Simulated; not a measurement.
# Is the response still linear at 0.35 V/Å? MoSi2N4 under honeycomb AsN, AA

The dipole of a slab grows in proportion to a weak field along its normal. Does the weak-field slope carry to a strong field?

**Method.** Plane waves with PAW datasets (the program's set soft_2), PBE-D4; atoms held at their relaxed places, 18 Å of vacuum, dipole correction, cell area 7.26 Å², 18×18 k-points, smearing 0.02585 eV. Without field the slab has a gap of 0.09 eV.

| run | field (V/Å) | dipole (e·Å) |
| --- | --- | --- |
| run 1 | −0.10 | 0.01649 |
| run 2 | 0.00 | 0.06624 |
| run 3 | 0.10 | 0.11452 |
| run 4 | 0.35 | ? |

**Question.** What value belongs in the row marked “?”, and how far can the other rows tell?

A least-squares line through the 3 rows shown has slope 0.490150 and intercept 0.065750; no row lies more than 0.00049 e·Å off it. A perfect conductor with that slope would be 180.95 × 0.49015 / 7.26 = 12.22 Å thick. At 0.35 it gives 0.490150 × 0.35 + 0.065750 = 0.23730 e·Å, beyond the rows fitted. Rounding and scatter of the rows alone allow about ±0.00171 e·Å there.

The run itself gives 0.22625 e·Å: a miss of −0.01105 e·Å. That is 6.5 % of the induced dipole, a departure from the straight line; meanwhile the gap has gone from 0.09 eV to 0.56 eV.

**Limits.** Ions are held, so this is the electronic response. Of the series that stay linear within 1 %, this collection keeps about one in seven, and it keeps all that bend. With a small gap or none the response hangs on mesh and smearing, which were not varied here.

Wall times in the study that this comes from, which may hold more runs than are used here (PBE-D4, Si2MoAsN5, 9 atoms, cutoff 420 eV), all on 4 threads of Arm Neoverse V2, shared host:

| run | k-mesh | runs | wall time |
| --- | --- | --- | --- |
| cell relaxation | 12×12×1 | 1 | 97 s |
| SCF, bands and DOS | 18×18×1 | 2 | 33 to 35 s each |
| SCF and bands | 18×18×1 | 4 | 18 to 19 s each |
| relaxation of atoms | 12×12×1 | 2 | 21 to 25 s each |
